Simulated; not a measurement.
```
! title: Work function of Zn(0001): what the settings cost and change
! method: plane-wave DFT, PBE, built-in PAW (and 7 further levels or steps)
! program: unnamed code
! settings of one run: metal Zn, face 0001, setting PBE, built-in PAW (420 eV)
! cost: 10 runs, 17 min in all on 4 threads of Arm Neoverse N1, shared host (the runs of this entry)
! notes: The program’s warnings: xc potential rough in thin density. The ladder’s slabs use the tabulated experimental lattice constant (two decimals; a low-temperature value for the alkali metals).
! work function, PBE, built-in PAW (420 eV): 4.140 eV
! work function, LDA, built-in PAW (420 eV): 4.447 eV
! work function, RPBE, built-in PAW (420 eV): 4.000 eV
! work function, r2SCAN, built-in PAW (500 eV): 4.226 eV
! work function, LDA, norm-conserving (1143 eV): 4.451 eV
! work function, PBE, all layers relaxed: 4.119 eV
CELL_PARAMETERS angstrom
2.66000 0.00000 0.00000
1.33000 2.30363 0.00000
0.00000 0.00000 32.81088
ATOMIC_POSITIONS crystal
Zn 0.00000 0.00000 0.27430
Zn 0.66667 0.66667 0.34953
Zn 0.00000 0.00000 0.42477
Zn 0.66667 0.66667 0.50000
Zn 0.00000 0.00000 0.57523
Zn 0.66667 0.66667 0.65047
Zn 0.00000 0.00000 0.72570
```

[Logs are printed without paths, hosts, clocks, repeated set-up lines and the standing remarks that a program may print on its own settings, such as how far it seeks lower states.]

[Hosts, paths, dates, database ids (printed as entryN), source tags and the programs' standing remarks are cut or masked in the printed files.]

[Maps of the electrostatic potential energy from the program leave out the sawtooth potential of an applied field or a dipole correction, so their vacuum need not be flat; planar profiles and work functions include it.]
